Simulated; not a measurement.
# Calculated records

### Stack of Hf2CO2 MXene under honeycomb BAs, shifted by two thirds of the diagonal in a perpendicular field

The cell holds 7 atoms: 2 O, 2 Hf, 1 C, 1 As and 1 B. Cell: a = 3.299 Å, b = 3.299 Å, c = 25.680 Å, α = 90.0°, β = 90.0°, γ = 120.0°. Regions: layer 1: Hf2CO2 MXene, 5 atoms (2 O, 2 Hf and 1 C); layer 2: honeycomb BAs, 2 atoms (1 As and 1 B). Vacuum lies along c.

```xyz
7
Lattice="3.2994 0.0000 0.0000 -1.6497 2.8573 0.0000 0.0000 0.0000 25.6798" Properties=species:S:1:pos:R:3
O     0.0000    1.9049    9.0000
Hf    1.6497    0.9524    9.9194
C     0.0000    0.0000   11.2895
Hf    0.0000    1.9049   12.6597
O     1.6497    0.9524   13.5710
As    0.0000    1.9049   16.6264
B     0.0000    0.0000   16.6798
```

- method: plane-wave DFT, PBE-D3(BJ), built-in PAW (and 1 further level or step)
- program: unnamed code
- settings of one run: cutoff 420 eV, 18×18×1 k-mesh, smearing width 0.02585 eV, 2 layers, PAW set soft 2
- cost: 4 runs, 15 min in all on 2 threads of Intel Xeon at 2.50GHz (Skylake/Cascade Lake), shared host (the runs of this entry)
- notes: The program’s warnings: xc potential rough in thin density. Semilocal functionals give gaps that are too small, and excitons are not included. Spin-orbit coupling is left out, which matters for the bands of elements this heavy. The MXene’s terminations sit over the metal atoms of its far layer; the site over carbon or nitrogen, which some compounds prefer, was not run.
- gap without field: 0.802 eV
- ionisation energy, upper face: 4.93 eV
- electron affinity, upper face: 4.13 eV
- step between the vacuum levels: -0.209 eV
- equivalent conductor thickness, atoms held: 8.34 Å

The induced dipole equals that of a perfect conductor 8.34 Å thick, while the outer atoms lie 7.68 Å apart; an out-of-plane ε follows only once a thickness t is chosen, by 1 − 1/ε = 8.34 Å / t. The two faces differ: the vacuum level above lies 0.21 eV lower than the one below.

[Logs are printed without paths, hosts, clocks, repeated set-up lines and the standing remarks that a program may print on its own settings, such as how far it seeks lower states.]

[Hosts, paths, dates, database ids (printed as entryN), source tags and the programs' standing remarks are cut or masked in the printed files.]

[Maps of the electrostatic potential energy from the program leave out the sawtooth potential of an applied field or a dipole correction, so their vacuum need not be flat; planar profiles and work functions include it.]
